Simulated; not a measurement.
## BiAs (hypothetical, Fm-3m): a volume series of phonon spectra

Aim: how the vibrations of BiAs (hypothetical) shift with volume, and the expansion that follows. The crystal structure is hypothetical: it was made by swapping elements on a known structure type.

Method: DFT PBEsol, scalar-relativistic, plane waves, PAW.

## 1. The structure

It takes space group Fm-3m (No. 225, cubic). The conventional cell has a = 5.017 Å, b = 5.017 Å, c = 5.017 Å, α = 90.00°, β = 90.00°, γ = 90.00°. Bi has 6 As at 2.51 Å nearest. Nearest to As lie 6 Bi at 2.51 Å. Farther neighbours are not listed.

## 2. A first coarse run

A cheap single point shows whether the cell is a metal or an insulator and how far it is from rest; that sets the k-mesh and the occupations of what follows.

Contents of input.yaml:

```yaml
crystal:
  lattice:
    - [0.0, 2.50835, 2.50835]
    - [2.50835, 0.0, 2.50835]
    - [2.50835, 2.50835, 0.0]
  atoms:
    - { symbol: Bi, position: [0.5, 0.5, 0.5] }
    - { symbol: As, position: [0.0, 0.0, 0.0] }
kpoints:
  mp_grid: { grid: [6, 6, 6] }
hamiltonian:
  xc: pbesol
scf:
  occupations: { method: gaussian, width: 0.1 }
output:
  forces: true
  stress: true
  eigenvalues: true
```

Started as:

```
$ dft run input.yaml --threads 4 --pin off --max-ram 8192MiB --backend cpu --events-out ev --progress --plain --runs-dir out
```

Numbers of over 12 decimals in the logs are rounded to 6 here.

The log of the run:

```text
Engine: dft, aarch64-unknown-linux-gnu
Pseudopotentials: kind: paw
Pseudopotential: Bi, paw, valence charge 15, recommended cutoff 420 eV (normal), Bi.paw
Pseudopotential: As, paw, valence charge 15, recommended cutoff 420 eV (normal), As.paw
Functional definition: PBEsol
  exchange = pbesol_x
  correlation = pbesol_c
Crystal: 2 atoms, lattice volume = 31.564 Å³
Basis set: ecut = 420 eV, 609 PW (Γ), exchange–correlation on 48×48×48 points (8 copies of the dense FFT grid, shifted against one another)
Bands: 19, of which v1, the nominal top of the filled ones, is band 15 counted from 1 (14 counted from 0)
Symmetry: 48 space group operations
Space group: Fm-3m (ITA 225), of the structure as read, at distance tolerance 3.2e-5 Å
k-points: 16 of 216
Non-local potential: Bi, projectors of the file, l = 0: 2, l = 1: 2, l = 2: 2, l = 3: 2
Non-local potential: As, projectors of the file, l = 0: 2, l = 1: 2, l = 2: 3, l = 3: 1
PAW form: soft (Blöchl's): semilocal exchange-correlation on the pseudo side does not see the compensation charge
PAW frozen core: Bi, regenerated for the run's functional, and the local potential with it (the file was generated under x = pbe(κ = 0.804, μ = 0.219515), c = pbe(β = 0.066725))
PAW frozen core: As, regenerated for the run's functional, and the local potential with it (the file was generated under x = pbe(κ = 0.804, μ = 0.219515), c = pbe(β = 0.066725))
PAW one-centre angular grid: Bi, 590 points (default); XC on 64 Gauss nodes
PAW one-centre angular grid: As, 590 points (default); XC on 64 Gauss nodes
Initial density: superposition of atomic densities (neutral atoms: chi_scale 0, normalization atom), corrected by the library's trained network
Initial wavefunctions: pseudopotential atomic-orbital guess
Functional: x = pbesol(κ = 0.804, μ = 0.123457), c = pbesol(β = 0.046)
SCF iter   1: F=—  HF=-17050.482769 eV  |F-HF|=—  |Δ(HF+E_count)|=         —  Δρ=5.25e-3  dr2=3.84e-3  ethr=1.77e-3  ⟨swp⟩=5.1  Hψ=1477  notcnv=0
preconditioner: auto → none  [insulator: Δε(μ)=0.585 eV  Ē_g=20.896 eV  σ=0.100 eV  W_gap=0.83  n_scr=14 (ndim 8)  ℏωp=29.6 eV  f_vac=0.000  D(μ)=0.87/eV (n_scr^D=8)  ε∞_Penn≈3.0]
SCF iter   2: F=—  HF=-17050.482180 eV  |F-HF|=—  |Δ(HF+E_count)|=   5.89e-4  Δρ=2.44e-3  dr2=6.98e-4  ethr=1.28e-5  ⟨swp⟩=1.9  Hψ=503  notcnv=0
SCF iter   3: F=—  HF=-17050.482308 eV  |F-HF|=—  |Δ(HF+E_count)|=   1.28e-4  Δρ=5.24e-4  dr2=7.36e-5  ethr=2.33e-6  ⟨swp⟩=2.1  Hψ=542  notcnv=0
SCF iter   4: F=—  HF=-17050.482282 eV  |F-HF|=—  |Δ(HF+E_count)|=   2.68e-5  Δρ=9.07e-5  dr2=1.07e-6  ethr=2.45e-7  ⟨swp⟩=2.0  Hψ=545  notcnv=0
iter 5 did not close the SCF: its close was put off for the readings that it lacked (scf_convergence_deferred on its scf_iter line)
SCF iter   5: F=-17050.482283 eV  HF=-17050.482282 eV  |F-HF|=1.94e-8  |Δ(HF+E_count)|=   9.42e-7  Δρ=2.12e-5  dr2=5.34e-8  ethr=3.56e-9  ⟨swp⟩=2.0  Hψ=382  notcnv=0
SCF iter   6: F=-17050.482283 eV  HF=-17050.482283 eV  |F-HF|=2.21e-9  |Δ(HF+E_count)|=   2.75e-8  Δρ=2.28e-6  dr2=7.65e-10  ethr=1.78e-10  ⟨swp⟩=3.0  Hψ=1157  notcnv=0
SCF 1 converged in 6 iterations: F = -17050.482283 eV  dr2 = 7.65e-10
  greatest PAW one-centre occupation: 1.000 electrons in one spin orbital (limit 2), on the As atom at site 1 (counted from 0), in its partial waves of l = 2
SCF converged after 6 iterations
Free energy (F): -17050.482283 eV
Harris-Foulkes:  -17050.482283 eV  (|F-HF|=2.21e-9)
Internal energy: -17050.477972 eV  (E = F + TS)
E sigma→0 (E₀):  -17050.480127 eV
Entropy (-TS):   -0.004310 eV (-2.155 meV/atom)
Fermi energy:    22.384452 eV
--- Per-component energies (eV) ---
  E_band       = -33.709734
  E_kinetic    = 432.159793
  E_local      = -2275.335372  (includes V_loc(G=0)·N_el)
  E_nonlocal   = -103.487816
  E_hartree    = 1102.489390
  E_xc         = -240.854198
  E_vxc        = -238.897424  (∫ρ·V_xc dr)
  E_paw        = -12301.698940  (= ΣΔE_a)
  E_vpaw       = -53.125889  (= ΣTr[D̂ρ^β])
  E_aug_tail   = -0.000460  (compensation charges beyond the density's cutoff)
  E_ewald      = -3664.806550
  E_core_change = 1.056181  (= ΣΔE_core)
  E_smearing   = -0.004310  (= −TS)
  E_closure    = -0.000000  (closes the sum)
  Σ components = -17050.482283   (vs F -17050.482283, Δ=0.00e0)
--- Forces (eV/Å), atoms counted from 1 ---
  atom   1  Bi     0.00000000     0.00000000     0.00000000
  atom   2  As    -0.00000000     0.00000000    -0.00000000
  max |Σ_I F_I| component: 3.61e-29 eV/Å
--- Stress (GPa, compression-positive) ---
      110.442182      -0.000000       0.000000
       -0.000000     110.442182      -0.000000
        0.000000       0.000000     110.442182
  P = ⅓ Tr σ = 110.4422 GPa (1104.422 kbar)
--- Band table (eV; the first three rows and the last of 16) ---
  k-point 0: bands = [... 11 lower, 18.6644, 18.6644, 18.6644, 19.3780, 27.1164, 27.1164, 27.1164, 27.1426]
  k-point 1: bands = [... 11 lower, 14.7915, 18.8278, 18.8278, 21.8753, 24.8833, 25.1911, 25.1911, 26.8576]
  k-point 2: bands = [... 11 lower, 10.6067, 19.3953, 19.3953, 21.7467, 22.6360, 22.6360, 23.8136, 29.3594]
  k-point 15: bands = [... 11 lower, 10.3369, 11.9361, 13.7608, 19.5142, 24.6179, 26.1130, 29.0001, 32.0827]
```

It took 0.61 s on 4 threads of Arm Neoverse N1, shared host; peak memory 0.29 GiB; 1.6 s of CPU time.

The column dr2 measures how far the density is from self-consistency, as an energy; F and HF (Harris–Foulkes) agree once it is small.

Numbers from this step:

| Item | Value |
| --- | --- |
| pressure | 110.4 GPa |
| volume per atom | 15.78 Å³ |
| gap on the k-mesh | 0 eV |

The start is under 110 GPa at this level and looks like a metal on this mesh.

## 3. A loose first relaxation

The start is far from rest, so a relaxation with loose thresholds first brings it near the minimum.

input.yaml: that of step 2 with these lines changed.

```diff
@@ -9,3 +9,3 @@
 kpoints:
-  mp_grid: { grid: [6, 6, 6] }
+  mp_grid: { grid: [8, 8, 8] }
 hamiltonian:
@@ -18 +18,6 @@
   eigenvalues: true
+relax:
+  adjacent_minimum: "off"
+  f_tol: 0.05
+  max_steps: 80
+  cell: { stress_tol: 0.5 }
```

The log of the run:

```text
[...]
Crystal: 2 atoms, lattice volume = 31.564 Å³
Basis set: ecut = 420 eV, 609 PW (Γ), exchange–correlation on 48×48×48 points (8 copies of the dense FFT grid, shifted against one another)
Bands: 19, of which v1, the nominal top of the filled ones, is band 15 counted from 1 (14 counted from 0)
Symmetry: 48 space group operations
[...]
k-points: 29 of 512
[...]
SCF iter   1: F=—  HF=-17050.490152 eV  |F-HF|=—  |Δ(HF+E_count)|=         —  Δρ=4.10e-3  dr2=3.51e-3  ethr=1.77e-3  ⟨swp⟩=5.0  Hψ=2691  notcnv=0
[...]
SCF iter   6: F=-17050.489506 eV  HF=-17050.489506 eV  |F-HF|=2.90e-8  |Δ(HF+E_count)|=   1.01e-6  Δρ=1.41e-5  dr2=7.72e-8  ethr=3.33e-10  ⟨swp⟩=4.0  Hψ=2672  notcnv=0
SCF 1 converged in 6 iterations: F = -17050.489506 eV  dr2 = 7.72e-8
[...]
relax step   1: F+E_penalty+E_count = -17050.48950575 eV  Δ(F+E_penalty+E_count) = +0.000e0 eV  max|allowed force component| = 7.080e-29 eV/Å  Δτ_max = 0.0000 Å  P = +108.872 GPa  Ω = 31.564 Å³  (6 SCF iters, dr2 threshold 1.00e-7 eV, accepted)
Crystal: 2 atoms, lattice volume = 36.409 Å³
Basis set: ecut = 420 eV, 725 PW (Γ), exchange–correlation on 48×48×48 points (8 copies of the dense FFT grid, shifted against one another)
[...]
iter 1 solved again at ethr=5.41e-5 eV; its pass at ethr=3.10e-3 eV (dr2=1.62e-2 eV) is discarded
[...]
SCF iter   7: F=-17052.923160 eV  HF=-17052.923160 eV  |F-HF|=4.06e-9  |Δ(HF+E_count)|=   1.34e-7  Δρ=5.11e-6  dr2=6.86e-9  ethr=6.67e-10  ⟨swp⟩=6.0  Hψ=2781  notcnv=0
SCF 2 converged in 7 iterations: F = -17052.923160 eV  dr2 = 6.86e-9
[...]
relax step   2: F+E_penalty+E_count = -17052.92316026 eV  Δ(F+E_penalty+E_count) = -2.434e0 eV  max|allowed force component| = 1.893e-28 eV/Å  Δτ_max = 0.0000 Å  P = +57.626 GPa  Ω = 36.409 Å³  energy of the carried Pulay correction = -2.323e-3 eV  (7 SCF iters, dr2 threshold 2.00e-7 eV, accepted)
Crystal: 2 atoms, lattice volume = 41.726 Å³
Basis set: ecut = 420 eV, 869 PW (Γ), exchange–correlation on 48×48×48 points (8 copies of the dense FFT grid, shifted against one another)
[...]
SCF iter   7: F=-17054.272206 eV  HF=-17054.272206 eV  |F-HF|=1.19e-8  |Δ(HF+E_count)|=   5.86e-8  Δρ=8.74e-6  dr2=2.20e-8  ethr=6.67e-10  ⟨swp⟩=6.1  Hψ=2740  notcnv=0
SCF 3 converged in 7 iterations: F = -17054.272206 eV  dr2 = 2.20e-8
relax step   3: F+E_penalty+E_count = -17054.27220646 eV  Δ(F+E_penalty+E_count) = -1.349e0 eV  max|allowed force component| = 2.963e-29 eV/Å  Δτ_max = 0.0000 Å  P = +26.442 GPa  Ω = 41.726 Å³  energy of the carried Pulay correction = -4.522e-3 eV  (7 SCF iters, dr2 threshold 2.00e-7 eV, accepted)
[...]
relax step   4: F+E_penalty+E_count = -17054.84156322 eV  Δ(F+E_penalty+E_count) = -5.694e-1 eV  max|allowed force component| = 3.219e-28 eV/Å  Δτ_max = 0.0000 Å  P = +6.446 GPa  Ω = 47.598 Å³  energy of the carried Pulay correction = -6.614e-3 eV  (6 SCF iters, dr2 threshold 2.00e-7 eV, accepted)
[...]
relax step   5: F+E_penalty+E_count = -17054.88992506 eV  Δ(F+E_penalty+E_count) = -4.836e-2 eV  max|allowed force component| = 2.035e-28 eV/Å  Δτ_max = 0.0000 Å  P = -1.233 GPa  Ω = 50.774 Å³  energy of the carried Pulay correction = -7.626e-3 eV  (6 SCF iters, dr2 threshold 2.00e-7 eV, accepted)
[...]
relax step   6: F+E_penalty+E_count = -17054.89220913 eV  Δ(F+E_penalty+E_count) = -2.284e-3 eV  max|allowed force component| = 3.445e-29 eV/Å  Δτ_max = 0.0000 Å  P = -0.024 GPa  Ω = 50.236 Å³  energy of the carried Pulay correction = -7.460e-3 eV  (5 SCF iters, dr2 threshold 2.00e-7 eV, accepted)
[...]
relax step   7: F+E_penalty+E_count = -17054.98579574 eV  Δ(F+E_penalty+E_count) = -9.359e-2 eV  max|allowed force component| = 5.228e-29 eV/Å  Δτ_max = 0.0000 Å  P = +3.276 GPa  Ω = 50.236 Å³  stress off target by 3.28e0 GPa  SCF on the basis re-selected at this cell (its energy is not comparable with the rows above)  (6 SCF iters)
[...]
relax step   8: F+E_penalty+E_count = -17055.00476805 eV  Δ(F+E_penalty+E_count) = -1.897e-2 eV  max|allowed force component| = 4.230e-29 eV/Å  Δτ_max = 0.0000 Å  P = +1.026 GPa  Ω = 51.692 Å³  energy of the carried Pulay correction = -2.998e-4 eV  (6 SCF iters, dr2 threshold 2.00e-7 eV, accepted)
[...]
relax step   9: F+E_penalty+E_count = -17055.00694496 eV  Δ(F+E_penalty+E_count) = -2.177e-3 eV  max|allowed force component| = 8.677e-30 eV/Å  Δτ_max = 0.0000 Å  P = +0.114 GPa  Ω = 52.352 Å³  energy of the carried Pulay correction = -4.507e-4 eV  (6 SCF iters, dr2 threshold 2.00e-7 eV, accepted)
[...]
SCF iter   6: F=-17055.007350 eV  HF=-17055.007350 eV  |F-HF|=3.64e-12  |Δ(HF+E_count)|=  1.09e-11  Δρ=7.89e-9  dr2=3.57e-14  ethr=1.00e-12  ⟨swp⟩=1.9  Hψ=1406  notcnv=0
SCF 10 converged in 6 iterations: F = -17055.007350 eV  dr2 = 3.57e-14
relax step  10: F+E_penalty+E_count = -17055.00734966 eV  Δ(F+E_penalty+E_count) = -4.047e-4 eV  max|allowed force component| = 2.127e-29 eV/Å  Δτ_max = 0.0000 Å  P = +0.104 GPa  Ω = 52.352 Å³  stress off target by 1.04e-1 GPa  SCF on the basis re-selected at this cell (its energy is not comparable with the rows above)  (6 SCF iters)
[...]
SCF converged after 6 iterations
Free energy (F): -17055.007350 eV
[...]
Internal energy: -17055.003684 eV  (E = F + TS)
E sigma→0 (E₀):  -17055.005517 eV
Entropy (-TS):   -0.003666 eV (-1.833 meV/atom)
Fermi energy:    11.061190 eV
[...]
--- Stress (GPa, compression-positive) ---
        0.104006      -0.000000      -0.000000
       -0.000000       0.104006      -0.000000
       -0.000000      -0.000000       0.104006
  P = ⅓ Tr σ = 0.1040 GPa (1.040 kbar)
--- Band table (eV; the first three rows and the last of 29) ---
  k-point 0: bands = [... 11 lower, 4.7171, 9.3817, 9.3817, 9.3817, 14.8210, 14.8210, 14.8210, 16.7514]
  k-point 1: bands = [... 11 lower, 4.1236, 9.4304, 9.4304, 9.6522, 13.9779, 14.0989, 14.0989, 16.4824]
  k-point 2: bands = [... 11 lower, 2.7912, 9.6043, 9.6043, 10.0864, 12.6882, 12.8263, 12.8263, 16.8787]
  k-point 28: bands = [... 11 lower, 0.7249, 6.0137, 6.0137, 10.9064, 11.6622, 16.4016, 16.4016, 18.0955]
--- Relaxed structure (8 steps of the walk, 8 accepted, 2 SCFs on fresh bases) ---
  F+E_penalty+E_count = -17055.00734966 eV   max|allowed force component| = 2.127e-29 eV/Å   (the final SCF, on the basis selected at the relaxed cell)
  cell:  # Å, volume = 52.3524 Å³
    - [0, 2.969173, 2.969173]
    - [2.969173, 0, 2.969173]
    - [2.969173, 2.969173, 0]
  atoms:
    - { symbol: Bi, position: [0.5, 0.5, 0.5] }
    - { symbol: As, position: [0, 0, 0] }
```

Wall time 7.6 s (4 threads); peak memory 0.36 GiB; 25 s of CPU time.

Relaxation path:

| step | energy less that of the first step (eV) | largest force component (eV/Å) | pressure (GPa) | volume (Å³) |
| --- | --- | --- | --- | --- |
| 1 | 0.0000 | 0.0000 | 108.87 | 31.56 |
| 2 | -2.4337 | 0.0000 | 57.63 | 36.41 |
| 3 | -3.7827 | 0.0000 | 26.44 | 41.73 |
| 4 | -4.3521 | 0.0000 | 6.45 | 47.60 |
| 5 | -4.4004 | 0.0000 | -1.23 | 50.77 |
| 6 | -4.4027 | 0.0000 | -0.02 | 50.24 |
| 7* | -4.4963 | 0.0000 | 3.28 | 50.24 |
| 8 | -4.5153 | 0.0000 | 1.03 | 51.69 |
| 9 | -4.5174 | 0.0000 | 0.11 | 52.35 |
| 10* | -4.5178 | 0.0000 | 0.10 | 52.35 |

Relaxation steps marked * repeat the geometry before them on a plane-wave basis chosen anew for their cell, so energy and pressure can jump there.

Forces are held to the 48 operations that the run works with; a distortion that breaks them can't arise in this run.

| cell as run | before | after | change |
| --- | --- | --- | --- |
| a (Å) | 3.547 | 4.199 | +18.4 % |
| b (Å) | 3.547 | 4.199 | +18.4 % |
| c (Å) | 3.547 | 4.199 | +18.4 % |
| volume (Å³/atom) | 15.78 | 26.18 | +65.9 % |

Final coordinates:

```xyz
2
Lattice="0.0000 2.9692 2.9692 2.9692 0.0000 2.9692 2.9692 2.9692 0.0000" Properties=species:S:1:pos:R:3 pbc="T T T"
Bi    2.9692    2.9692    2.9692
As    0.0000    0.0000    0.0000
```

This step gave:

```
pressure        : 0.1040 GPa
volume per atom : 26.18 Å³
```

The relaxation ends with a pressure of 0.10 GPa.

## 4. Relaxation

The vibrations must be taken about the equilibrium of this functional, not about the starting cell, so the structure is relaxed.

input.yaml, the sections that differ from step 3:

```yaml
crystal:
  lattice:
    - [0.0, 2.9691730672, 2.9691730672]
    - [2.9691730672, 0.0, 2.9691730672]
    - [2.9691730672, 2.9691730672, 0.0]
  atoms:
    - { symbol: Bi, position: [0.5, 0.5, 0.5] }
    - { symbol: As, position: [0.0, 0.0, 0.0] }
kpoints:
  mp_grid: { grid: [12, 12, 12] }
relax:
  adjacent_minimum: "off"
  f_tol: 0.005
  max_steps: 80
  cell: { stress_tol: 0.05 }
# hamiltonian, scf, output: as in step 3
```

The log of the run:

```text
[...]
Crystal: 2 atoms, lattice volume = 52.352 Å³
Basis set: ecut = 420 eV, 965 PW (Γ), exchange–correlation on 60×60×60 points (8 copies of the dense FFT grid, shifted against one another)
Bands: 19, of which v1, the nominal top of the filled ones, is band 15 counted from 1 (14 counted from 0)
Symmetry: 48 space group operations
[...]
k-points: 72 of 1728
[...]
k-point 71: bands = [... 11 lower, 0.6967, 5.9930, 5.9930, 10.8719, 11.6275, 16.3659, 16.3659, 18.0500]
--- Relaxed structure (3 steps of the walk, 3 accepted, 1 SCFs on fresh bases) ---
[...]
cell:  # Å, volume = 52.4606 Å³
    - [0, 2.971217, 2.971217]
    - [2.971217, 0, 2.971217]
    - [2.971217, 2.971217, 0]
  atoms:
    - { symbol: Bi, position: [0.500000, 0.500000, 0.500000] }
    - { symbol: As, position: [0, 0, 0] }
[key lines of the parts left out:]
SCF converged after 6 iterations
Free energy (F): -17055.013426 eV
Fermi energy:    10.974604 eV
P = ⅓ Tr σ = -0.0006 GPa (-0.006 kbar)
```

Elapsed: 7.2 s, on 4 threads; peak memory 0.42 GiB.

Little changed from the start: no atom moved by 0.005 Å and no cell edge by 0.1 %.

This step gave:

| Quantity | Value |
| --- | --- |
| pressure | -5.87e-4 GPa |
| volume per atom | 26.23 Å³ |
| gap on the k-mesh | 0.08947 eV |

## 5. A second relaxation

The relaxation is run once more from where the first one ended, as the script does after a large change of volume or of the gap, with mesh and occupations reviewed.

input.yaml, the sections that differ from step 4:

```yaml
crystal:
  lattice:
    - [0.0, 2.9712171398, 2.9712171398]
    - [2.9712171398, 0.0, 2.9712171398]
    - [2.9712171398, 2.9712171398, 0.0]
  atoms:
    - { symbol: Bi, position: [0.5, 0.5, 0.5] }
    - { symbol: As, position: [0.0, 0.0, 0.0] }
kpoints:
  mp_grid: { grid: [10, 10, 10] }
scf:
  occupations: { method: gaussian, width: 0.01 }
# hamiltonian, output, relax: as in step 4
```

The log of the run:

```text
[...]
Crystal: 2 atoms, lattice volume = 52.461 Å³
Basis set: ecut = 420 eV, 965 PW (Γ), exchange–correlation on 60×60×60 points (8 copies of the dense FFT grid, shifted against one another)
Bands: 19, of which v1, the nominal top of the filled ones, is band 15 counted from 1 (14 counted from 0)
Symmetry: 48 space group operations
[...]
k-points: 47 of 1000
[...]
k-point 46: bands = [... 11 lower, 0.9100, 5.6843, 6.3379, 10.0054, 12.5862, 15.5892, 17.0519, 17.5149]
--- Relaxed structure (1 steps of the walk, 1 accepted, 1 SCFs on fresh bases) ---
[...]
cell:  # Å, volume = 52.4606 Å³
    - [0.0, 2.9712171398, 2.9712171398]
    - [2.9712171398, 0.0, 2.9712171398]
    - [2.9712171398, 2.9712171398, 0.0]
  atoms:
    - { symbol: Bi, position: [0.500000, 0.500000, 0.500000] }
    - { symbol: As, position: [0.0, 0.0, 0.0] }
[key lines of the parts left out:]
SCF converged after 8 iterations
Free energy (F): -17055.013242 eV
Fermi energy:    10.961572 eV
P = ⅓ Tr σ = -0.0060 GPa (-0.060 kbar)
```

It took 3 s on 4 threads; peak memory 0.39 GiB; 10 s of CPU time.

Little changed from the start: no atom moved by 0.005 Å and no cell edge by 0.1 %.

Numbers from this step:

```
pressure          : -0.006040 GPa
gap on the k-mesh : 0.09526 eV
```

## 6. Tight relaxation

The relaxation is repeated with tighter thresholds on force and stress, since phonons are sensitive to what is left; a change of mesh or smearing in the input moves the cell too.

input.yaml, the sections that differ from step 5:

```yaml
kpoints:
  mp_grid: { grid: [12, 12, 12] }
relax:
  adjacent_minimum: "off"
  f_tol: 0.001
  max_steps: 60
  cell: { stress_tol: 0.01 }
# crystal, hamiltonian, scf, output: as in step 5
```

The log of the run:

```text
[...]
Crystal: 2 atoms, lattice volume = 52.461 Å³
Basis set: ecut = 420 eV, 965 PW (Γ), exchange–correlation on 60×60×60 points (8 copies of the dense FFT grid, shifted against one another)
Bands: 19, of which v1, the nominal top of the filled ones, is band 15 counted from 1 (14 counted from 0)
Symmetry: 48 space group operations
[...]
k-points: 72 of 1728
[...]
k-point 71: bands = [... 11 lower, 0.6978, 5.9919, 5.9919, 10.8714, 11.6239, 16.3643, 16.3643, 18.0463]
--- Relaxed structure (3 steps of the walk, 3 accepted, 1 SCFs on fresh bases) ---
[...]
cell:  # Å, volume = 52.4690 Å³
    - [0, 2.971376, 2.971376]
    - [2.971376, 0, 2.971376]
    - [2.971376, 2.971376, 0]
  atoms:
    - { symbol: Bi, position: [0.5, 0.5, 0.5] }
    - { symbol: As, position: [0, 0, 0] }
[key lines of the parts left out:]
SCF converged after 12 iterations
Free energy (F): -17055.012868 eV
Fermi energy:    10.962349 eV
P = ⅓ Tr σ = -0.0000 GPa (-0.000 kbar)
```

Wall time 7.9 s (4 threads); peak memory 0.42 GiB; 29 s of CPU time.

Little changed from the start: no atom moved by 0.005 Å and no cell edge by 0.1 %.

This step gave:

```yaml
pressure: -2.17e-5 GPa
gap_on_the_k_mesh: 0.08895 eV
```

The residual pressure is -2.2e-5 GPa, small enough for phonons.

(Part 1 of 3 ends here.)

[Logs are printed without paths, hosts, clocks, repeated set-up lines and the standing remarks that a program may print on its own settings, such as how far it seeks lower states.]

[Hosts, paths, dates, database ids (printed as entryN), source tags and the programs' standing remarks are cut or masked in the printed files.]

[A step with changed settings may run another functional than the one named; its input shows which.]

[Of the runs on displaced cells, only some may be shown.]
